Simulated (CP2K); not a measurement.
# NEXAFS of oxalic acid from linear-response TDDFT, part 2 of 2

Wanted: line positions and strengths at the O K edge of oxalic acid.

CP2K 2026.2; core excitations of oxalic acid by linear-response TDDFT with core-valence separation.

So far. Step 2 (Geometry): The optimisation converged. Bond lengths (Å): O1–C2 1.362, C2–O3 1.216, C2–C4 1.557, C4–O5 1.362, C4–O6 1.216, O–H 0.981. Step 4 (GW2X correction, O K edge): Against PBEh(45%) in aug-cc-pVDZ, the leading lines move by +5.33 eV (O1, to 535.08) and +4.92 eV (O3, to 531.66).

**5. Another functional, O K edge**

Level of this step: core excitations by linear-response TDDFT with core-valence separation, all-electron GAPW, PBEh(60%) (CP2K).

Changed: functional from PBEh(45%) to PBEh(60%).

Input file run.inp:

```
&GLOBAL
  PROJECT mol
  RUN_TYPE ENERGY
  PRINT_LEVEL LOW
  PREFERRED_DIAG_LIBRARY SCALAPACK
&END GLOBAL
&FORCE_EVAL
  &DFT
    BASIS_SET_FILE_NAME EMSL_BASIS_SETS
    POTENTIAL_FILE_NAME POTENTIAL
    AUTO_BASIS RI_XAS MEDIUM
    CHARGE 0
    &MGRID
      CUTOFF 300
      REL_CUTOFF 50
      NGRIDS 5
    &END MGRID
    &QS
      METHOD GAPW
    &END QS
    &POISSON
      PERIODIC NONE
      PSOLVER WAVELET
    &END POISSON
    &SCF
      SCF_GUESS ATOMIC
      EPS_SCF 1.0E-07
      MAX_SCF 60
    &END SCF
    &XC
      &XC_FUNCTIONAL
        &HYB_GGA_XC_PBEH
          _BETA 0.60
        &END HYB_GGA_XC_PBEH
      &END XC_FUNCTIONAL
      &HF
        FRACTION 0.6
        &MEMORY
          MAX_MEMORY 6000
        &END MEMORY
      &END HF
    &END XC
    &XAS_TDP
      &DONOR_STATES
        DEFINE_EXCITED BY_INDEX
        ATOM_LIST 1 3
        STATE_TYPES 1s 1s
        N_SEARCH 6
        LOCALIZE
      &END DONOR_STATES
      TAMM_DANCOFF T
      N_EXCITED 30
      GRID O 150 200
      &KERNEL
        RI_REGION 3
        &XC_FUNCTIONAL
          &HYB_GGA_XC_PBEH
            _BETA 0.60
          &END HYB_GGA_XC_PBEH
        &END XC_FUNCTIONAL
        &EXACT_EXCHANGE
          FRACTION 0.6
        &END EXACT_EXCHANGE
      &END KERNEL
    &END XAS_TDP
    &LOCALIZE
    &END LOCALIZE
  &END DFT
  &SUBSYS
    &CELL
      ABC 12 12 12
      PERIODIC NONE
    &END CELL
    &TOPOLOGY
      &CENTER_COORDINATES
      &END CENTER_COORDINATES
    &END TOPOLOGY
    &COORD
      O    -0.998653    0.904988   -1.173000
      C    -0.735806    0.254486   -0.005577
      O    -1.536309    0.093567    0.895716
      C     0.735622   -0.254477    0.005892
      O     0.999031   -0.905123    1.173044
      O     1.535769   -0.093359   -0.895629
      H    -1.935770    1.186902   -1.108677
      H     1.936117   -1.186984    1.108232
    &END COORD
    &KIND O
      BASIS_SET aug-cc-pVDZ
      POTENTIAL ALL
    &END KIND
    &KIND C
      BASIS_SET aug-cc-pVDZ
      POTENTIAL ALL
    &END KIND
    &KIND H
      BASIS_SET aug-cc-pVDZ
      POTENTIAL ALL
    &END KIND
  &END SUBSYS
&END FORCE_EVAL
```

Run with:

```console
$ OMP_NUM_THREADS=4 cp2k.psmp -i run.inp -o run.out
```

Numbers of over 12 decimals in the logs are rounded to 6 here.

What it wrote:

```text
 [... SCF ...]
 Total energy:                                              -377.983102
 [...]
  # Start of calculations for donor state of type 1s for atom   1 of kind O
    The following localized MO(s) have been associated with the donor state(s)
    based on the overlap with the components of a minimal STO basis:
                                             Spin   MO index     overlap(sum)
                                                1          2          0.99706
[...]
Mulliken population analysis retricted to the associated MO(s) yields:
                                                  Spin  MO index     charge
                                                     1         3      0.997
    Calculations done:
    First singlet XAS excitation energy (eV):                532.489058
  !===========================================================================!
  !     End of TDDFPT driven X-rays absorption spectroscopy calculations      !
  !===========================================================================!
 ENERGY| Total FORCE_EVAL ( QS ) energy [hartree]           -377.983102
```

The job ended after 36 s (4 threads of Arm Neoverse V1, shared host; peak memory 1.6 GiB).

Against PBEh(45%) in aug-cc-pVDZ, the leading lines move by +6.56 eV (O1, to 536.31) and +5.75 eV (O3, to 532.49); the strength of O1's goes from 0.0139 to 0.0172. The next line of O1 over the strength cut lies 1.44 eV higher, against 1.94.

**6. GW2X on another functional, O K edge**

Changed: functional from PBEh(45%) to PBEh(60%) and GW2X switched on. The orbitals of the earlier run with this functional and basis are copied in, so most of the SCF is skipped.

Input file run.inp:

```
&GLOBAL
  PROJECT mol
  RUN_TYPE ENERGY
  PRINT_LEVEL LOW
  PREFERRED_DIAG_LIBRARY SCALAPACK
&END GLOBAL
&FORCE_EVAL
  &DFT
    BASIS_SET_FILE_NAME EMSL_BASIS_SETS
    POTENTIAL_FILE_NAME POTENTIAL
    AUTO_BASIS RI_XAS MEDIUM
    CHARGE 0
    &MGRID
      CUTOFF 300
      REL_CUTOFF 50
      NGRIDS 5
    &END MGRID
    &QS
      METHOD GAPW
    &END QS
    &POISSON
      PERIODIC NONE
      PSOLVER WAVELET
    &END POISSON
    &SCF
      SCF_GUESS RESTART
      EPS_SCF 1.0E-07
      MAX_SCF 60
    &END SCF
    &XC
      &XC_FUNCTIONAL
        &HYB_GGA_XC_PBEH
          _BETA 0.60
        &END HYB_GGA_XC_PBEH
      &END XC_FUNCTIONAL
      &HF
        FRACTION 0.6
        &MEMORY
          MAX_MEMORY 6000
        &END MEMORY
      &END HF
    &END XC
    &XAS_TDP
      &DONOR_STATES
        DEFINE_EXCITED BY_INDEX
        ATOM_LIST 1 3
        STATE_TYPES 1s 1s
        N_SEARCH 6
        LOCALIZE
      &END DONOR_STATES
      TAMM_DANCOFF T
      N_EXCITED 30
      GRID O 150 200
      &KERNEL
        RI_REGION 3
        &XC_FUNCTIONAL
          &HYB_GGA_XC_PBEH
            _BETA 0.60
          &END HYB_GGA_XC_PBEH
        &END XC_FUNCTIONAL
        &EXACT_EXCHANGE
          FRACTION 0.6
        &END EXACT_EXCHANGE
      &END KERNEL
      &GW2X
      &END GW2X
    &END XAS_TDP
    &LOCALIZE
    &END LOCALIZE
  &END DFT
  &SUBSYS
    &CELL
      ABC 12 12 12
      PERIODIC NONE
    &END CELL
    &TOPOLOGY
      &CENTER_COORDINATES
      &END CENTER_COORDINATES
    &END TOPOLOGY
    &COORD
      O    -0.998653    0.904988   -1.173000
      C    -0.735806    0.254486   -0.005577
      O    -1.536309    0.093567    0.895716
      C     0.735622   -0.254477    0.005892
      O     0.999031   -0.905123    1.173044
      O     1.535769   -0.093359   -0.895629
      H    -1.935770    1.186902   -1.108677
      H     1.936117   -1.186984    1.108232
    &END COORD
    &KIND O
      BASIS_SET aug-cc-pVDZ
      POTENTIAL ALL
    &END KIND
    &KIND C
      BASIS_SET aug-cc-pVDZ
      POTENTIAL ALL
    &END KIND
    &KIND H
      BASIS_SET aug-cc-pVDZ
      POTENTIAL ALL
    &END KIND
  &END SUBSYS
&END FORCE_EVAL
```

What it wrote:

```text
 [... SCF ...]
 Total energy:                                              -377.983102
 [...]
  # Start of calculations for donor state of type 1s for atom   1 of kind O
    The following localized MO(s) have been associated with the donor state(s)
    based on the overlap with the components of a minimal STO basis:
                                             Spin   MO index     overlap(sum)
                                                1          2          0.99706
[...]
4                        0.000110
      Final GW2X shift for this donor MO (eV):  -2.404706
    Calculations done:
    First singlet XAS excitation energy (eV):                530.084345
    Ionization potentials for XPS (GW2X):                    539.028858
  !===========================================================================!
  !     End of TDDFPT driven X-rays absorption spectroscopy calculations      !
  !===========================================================================!
 ENERGY| Total FORCE_EVAL ( QS ) energy [hartree]           -376.415573
```

Elapsed: 14 s, on 4 threads; peak memory 1.7 GiB.

The closing ENERGY line (-376.416 Ha) differs from the SCF total energy (-377.983 Ha); it is printed after the GW2X step and isn't used here.

Against PBEh(45%) in aug-cc-pVDZ, the leading lines move by +4.57 eV (O1, to 534.32) and +3.34 eV (O3, to 530.08). The next line of O1 over the strength cut lies 1.44 eV higher, against 1.94.

| atom | GW2X shift (eV) | core ionisation energy (eV) | leading line (eV) | term value (eV) |
| --- | --- | --- | --- | --- |
| O1 | -2.00 | 540.72 | 534.32 | 6.40 |
| O3 | -2.40 | 539.03 | 530.08 | 8.95 |

**7. Another basis, O K edge**

Changed: basis from aug-cc-pVDZ to pc-2.

Input file run.inp:

```
&GLOBAL
  PROJECT mol
  RUN_TYPE ENERGY
  PRINT_LEVEL LOW
  PREFERRED_DIAG_LIBRARY SCALAPACK
&END GLOBAL
&FORCE_EVAL
  &DFT
    BASIS_SET_FILE_NAME EMSL_BASIS_SETS
    POTENTIAL_FILE_NAME POTENTIAL
    AUTO_BASIS RI_XAS MEDIUM
    CHARGE 0
    &MGRID
      CUTOFF 300
      REL_CUTOFF 50
      NGRIDS 5
    &END MGRID
    &QS
      METHOD GAPW
    &END QS
    &POISSON
      PERIODIC NONE
      PSOLVER WAVELET
    &END POISSON
    &SCF
      SCF_GUESS ATOMIC
      EPS_SCF 1.0E-07
      MAX_SCF 60
    &END SCF
    &XC
      &XC_FUNCTIONAL
        &HYB_GGA_XC_PBEH
          _BETA 0.45
        &END HYB_GGA_XC_PBEH
      &END XC_FUNCTIONAL
      &HF
        FRACTION 0.45
        &MEMORY
          MAX_MEMORY 6000
        &END MEMORY
      &END HF
    &END XC
    &XAS_TDP
      &DONOR_STATES
        DEFINE_EXCITED BY_INDEX
        ATOM_LIST 1 3
        STATE_TYPES 1s 1s
        N_SEARCH 6
        LOCALIZE
      &END DONOR_STATES
      TAMM_DANCOFF T
      N_EXCITED 30
      GRID O 150 200
      &KERNEL
        RI_REGION 3
        &XC_FUNCTIONAL
          &HYB_GGA_XC_PBEH
            _BETA 0.45
          &END HYB_GGA_XC_PBEH
        &END XC_FUNCTIONAL
        &EXACT_EXCHANGE
          FRACTION 0.45
        &END EXACT_EXCHANGE
      &END KERNEL
    &END XAS_TDP
    &LOCALIZE
    &END LOCALIZE
  &END DFT
  &SUBSYS
    &CELL
      ABC 12 12 12
      PERIODIC NONE
    &END CELL
    &TOPOLOGY
      &CENTER_COORDINATES
      &END CENTER_COORDINATES
    &END TOPOLOGY
    &COORD
      O    -0.998653    0.904988   -1.173000
      C    -0.735806    0.254486   -0.005577
      O    -1.536309    0.093567    0.895716
      C     0.735622   -0.254477    0.005892
      O     0.999031   -0.905123    1.173044
      O     1.535769   -0.093359   -0.895629
      H    -1.935770    1.186902   -1.108677
      H     1.936117   -1.186984    1.108232
    &END COORD
    &KIND O
      BASIS_SET pc-2
      POTENTIAL ALL
    &END KIND
    &KIND C
      BASIS_SET pc-2
      POTENTIAL ALL
    &END KIND
    &KIND H
      BASIS_SET pc-2
      POTENTIAL ALL
    &END KIND
  &END SUBSYS
&END FORCE_EVAL
```

What it wrote:

```text
 [... SCF ...]
 Total energy:                                              -378.078443
 [...]
  # Start of calculations for donor state of type 1s for atom   1 of kind O
    The following localized MO(s) have been associated with the donor state(s)
    based on the overlap with the components of a minimal STO basis:
                                             Spin   MO index     overlap(sum)
                                                1          2          0.99925
[...]
Mulliken population analysis retricted to the associated MO(s) yields:
                                                  Spin  MO index     charge
                                                     1         3      1.000
    Calculations done:
    First singlet XAS excitation energy (eV):                526.139683
  !===========================================================================!
  !     End of TDDFPT driven X-rays absorption spectroscopy calculations      !
  !===========================================================================!
 ENERGY| Total FORCE_EVAL ( QS ) energy [hartree]           -378.078443
```

Run time: 44 s. Hardware: 4 threads; peak memory 2.2 GiB; 2.1 min of CPU time.

Against PBEh(45%) in aug-cc-pVDZ, the leading lines move by -0.55 eV (O1, to 529.20) and -0.60 eV (O3, to 526.14); the strength of O1's goes from 0.0139 to 0.0147. The next line of O1 over the strength cut lies 2.00 eV higher, against 1.94.

```
                           atom  energy (eV)  states  strength, one atom
O1 (bonded to C and H), 2 alike       529.20       1              0.0147
                                      531.20       1              0.0242
                                      533.89       1              0.0257
                                      533.96       1              0.0055
      O3 (bonded to C), 2 alike       526.14       1              0.0406
                                      531.72       1              0.0040
                                      532.45       1              0.0050
                                      534.02       1              0.0088
```

**8. Full TDDFT, O K edge**

Changed: the Tamm–Dancoff approximation dropped. The orbitals of the earlier run with this functional and basis are copied in, so most of the SCF is skipped.

Input file run.inp:

```
&GLOBAL
  PROJECT mol
  RUN_TYPE ENERGY
  PRINT_LEVEL LOW
  PREFERRED_DIAG_LIBRARY SCALAPACK
&END GLOBAL
&FORCE_EVAL
  &DFT
    BASIS_SET_FILE_NAME EMSL_BASIS_SETS
    POTENTIAL_FILE_NAME POTENTIAL
    AUTO_BASIS RI_XAS MEDIUM
    CHARGE 0
    &MGRID
      CUTOFF 300
      REL_CUTOFF 50
      NGRIDS 5
    &END MGRID
    &QS
      METHOD GAPW
    &END QS
    &POISSON
      PERIODIC NONE
      PSOLVER WAVELET
    &END POISSON
    &SCF
      SCF_GUESS RESTART
      EPS_SCF 1.0E-07
      MAX_SCF 60
    &END SCF
    &XC
      &XC_FUNCTIONAL
        &HYB_GGA_XC_PBEH
          _BETA 0.45
        &END HYB_GGA_XC_PBEH
      &END XC_FUNCTIONAL
      &HF
        FRACTION 0.45
        &MEMORY
          MAX_MEMORY 6000
        &END MEMORY
      &END HF
    &END XC
    &XAS_TDP
      &DONOR_STATES
        DEFINE_EXCITED BY_INDEX
        ATOM_LIST 1 3
        STATE_TYPES 1s 1s
        N_SEARCH 6
        LOCALIZE
      &END DONOR_STATES
      TAMM_DANCOFF F
      N_EXCITED 30
      GRID O 150 200
      &KERNEL
        RI_REGION 3
        &XC_FUNCTIONAL
          &HYB_GGA_XC_PBEH
            _BETA 0.45
          &END HYB_GGA_XC_PBEH
        &END XC_FUNCTIONAL
        &EXACT_EXCHANGE
          FRACTION 0.45
        &END EXACT_EXCHANGE
      &END KERNEL
    &END XAS_TDP
    &LOCALIZE
    &END LOCALIZE
  &END DFT
  &SUBSYS
    &CELL
      ABC 12 12 12
      PERIODIC NONE
    &END CELL
    &TOPOLOGY
      &CENTER_COORDINATES
      &END CENTER_COORDINATES
    &END TOPOLOGY
    &COORD
      O    -0.998653    0.904988   -1.173000
      C    -0.735806    0.254486   -0.005577
      O    -1.536309    0.093567    0.895716
      C     0.735622   -0.254477    0.005892
      O     0.999031   -0.905123    1.173044
      O     1.535769   -0.093359   -0.895629
      H    -1.935770    1.186902   -1.108677
      H     1.936117   -1.186984    1.108232
    &END COORD
    &KIND O
      BASIS_SET aug-cc-pVDZ
      POTENTIAL ALL
    &END KIND
    &KIND C
      BASIS_SET aug-cc-pVDZ
      POTENTIAL ALL
    &END KIND
    &KIND H
      BASIS_SET aug-cc-pVDZ
      POTENTIAL ALL
    &END KIND
  &END SUBSYS
&END FORCE_EVAL
```

What it wrote:

```text
 [... SCF ...]
 Total energy:                                              -377.983470
 [...]
  # Start of calculations for donor state of type 1s for atom   1 of kind O
    The following localized MO(s) have been associated with the donor state(s)
    based on the overlap with the components of a minimal STO basis:
                                             Spin   MO index     overlap(sum)
                                                1          2          0.99663
[...]
Mulliken population analysis retricted to the associated MO(s) yields:
                                                  Spin  MO index     charge
                                                     1         3      0.996
    Calculations done:
    First singlet XAS excitation energy (eV):                526.739114
  !===========================================================================!
  !     End of TDDFPT driven X-rays absorption spectroscopy calculations      !
  !===========================================================================!
 ENERGY| Total FORCE_EVAL ( QS ) energy [hartree]           -377.983470
```

The job ended after 13 s (4 threads; peak memory 1.6 GiB; 37 s of CPU time).

Against PBEh(45%) in aug-cc-pVDZ, the leading lines stay where they were.

**9. Scalar relativity, O K edge**

Changed: relativity from none to ZORA.

Input file run.inp:

```
&GLOBAL
  PROJECT mol
  RUN_TYPE ENERGY
  PRINT_LEVEL LOW
  PREFERRED_DIAG_LIBRARY SCALAPACK
&END GLOBAL
&FORCE_EVAL
  &DFT
    BASIS_SET_FILE_NAME EMSL_BASIS_SETS
    POTENTIAL_FILE_NAME POTENTIAL
    AUTO_BASIS RI_XAS MEDIUM
    CHARGE 0
    &MGRID
      CUTOFF 300
      REL_CUTOFF 50
      NGRIDS 5
    &END MGRID
    &QS
      METHOD GAPW
    &END QS
    &POISSON
      PERIODIC NONE
      PSOLVER WAVELET
    &END POISSON
    &SCF
      SCF_GUESS ATOMIC
      EPS_SCF 1.0E-07
      MAX_SCF 60
    &END SCF
    &RELATIVISTIC
      METHOD ZORA
      ZORA_TYPE MP
      TRANSFORMATION ATOM
    &END RELATIVISTIC
    &XC
      &XC_FUNCTIONAL
        &HYB_GGA_XC_PBEH
          _BETA 0.45
        &END HYB_GGA_XC_PBEH
      &END XC_FUNCTIONAL
      &HF
        FRACTION 0.45
        &MEMORY
          MAX_MEMORY 6000
        &END MEMORY
      &END HF
    &END XC
    &XAS_TDP
      &DONOR_STATES
        DEFINE_EXCITED BY_INDEX
        ATOM_LIST 1 3
        STATE_TYPES 1s 1s
        N_SEARCH 6
        LOCALIZE
      &END DONOR_STATES
      TAMM_DANCOFF T
      N_EXCITED 30
      GRID O 150 200
      &KERNEL
        RI_REGION 3
        &XC_FUNCTIONAL
          &HYB_GGA_XC_PBEH
            _BETA 0.45
          &END HYB_GGA_XC_PBEH
        &END XC_FUNCTIONAL
        &EXACT_EXCHANGE
          FRACTION 0.45
        &END EXACT_EXCHANGE
      &END KERNEL
    &END XAS_TDP
    &LOCALIZE
    &END LOCALIZE
  &END DFT
  &SUBSYS
    &CELL
      ABC 12 12 12
      PERIODIC NONE
    &END CELL
    &TOPOLOGY
      &CENTER_COORDINATES
      &END CENTER_COORDINATES
    &END TOPOLOGY
    &COORD
      O    -0.998653    0.904988   -1.173000
      C    -0.735806    0.254486   -0.005577
      O    -1.536309    0.093567    0.895716
      C     0.735622   -0.254477    0.005892
      O     0.999031   -0.905123    1.173044
      O     1.535769   -0.093359   -0.895629
      H    -1.935770    1.186902   -1.108677
      H     1.936117   -1.186984    1.108232
    &END COORD
    &KIND O
      BASIS_SET aug-cc-pVDZ
      POTENTIAL ALL
    &END KIND
    &KIND C
      BASIS_SET aug-cc-pVDZ
      POTENTIAL ALL
    &END KIND
    &KIND H
      BASIS_SET aug-cc-pVDZ
      POTENTIAL ALL
    &END KIND
  &END SUBSYS
&END FORCE_EVAL
```

What it wrote:

```text
 [... SCF ...]
 Total energy:                                              -378.307221
 [...]
  # Start of calculations for donor state of type 1s for atom   1 of kind O
    The following localized MO(s) have been associated with the donor state(s)
    based on the overlap with the components of a minimal STO basis:
                                             Spin   MO index     overlap(sum)
                                                1          2          0.99459
[...]
Mulliken population analysis retricted to the associated MO(s) yields:
                                                  Spin  MO index     charge
                                                     1         3      0.994
    Calculations done:
    First singlet XAS excitation energy (eV):                527.689441
  !===========================================================================!
  !     End of TDDFPT driven X-rays absorption spectroscopy calculations      !
  !===========================================================================!
 ENERGY| Total FORCE_EVAL ( QS ) energy [hartree]           -378.307221
```

Wall time 37 s (4 threads); peak memory 1.6 GiB.

Against PBEh(45%) in aug-cc-pVDZ, the leading lines move by +0.95 eV (O1, to 530.70) and +0.95 eV (O3, to 527.69).

**10. The O K edge level by level**

```csv
level,exact exchange (%),O1 (eV),O3 (eV)
PBEh(45%),45,529.75,526.74
PBEh(60%),60,536.31,532.49
PBEh(45%) + GW2X,45,535.08,531.66
PBEh(60%) + GW2X,60,534.32,530.08
```

Leading lines.

**11. Outcome**

```
O 1s ionisation energy, PBEh(45%) + GW2X  : O1 540.59 and O3 538.89 eV
O K edge, leading lines, PBEh(45%) + GW2X : O1 535.08 eV and O3 531.66 eV
```

In words: ZORA raises the O K line by 0.95 eV in this basis. With GW2X the ionisation energy of O1 follows the functional less (540.59 and 540.72 eV) than the term value does (5.51 and 6.40 eV). At the O K edge the leading line of O1 moves from 529.8 eV (PBEh(45%)) to 536.3 eV (PBEh(60%)); with GW2X it lies at 535.1 eV (PBEh(45%)) and 534.3 eV (PBEh(60%)). At PBEh(45%) + GW2X the leading lines run from O3 (bonded to C) to O1 (bonded to C and H) over 3.42 eV. Lines are vertical, at one geometry, with no vibrational structure. GW2X ionisation energies and lines can be off by 1 to 2 eV either way, and a good line position may hide errors that cancel. These values hold no scalar relativity, about 0.4 eV for O 1s. Rydberg lines, and the discretised continuum above threshold, depend on the basis and the box.

[Banner, clock and machine lines of the logs are left out without a mark of their own.]

[Logs are printed without paths, hosts, clocks, repeated set-up lines and the standing remarks that a program may print on its own settings, such as how far it seeks lower states.]

[Hosts, paths, dates, database ids (printed as entryN), source tags and the programs' standing remarks are cut or masked in the printed files.]
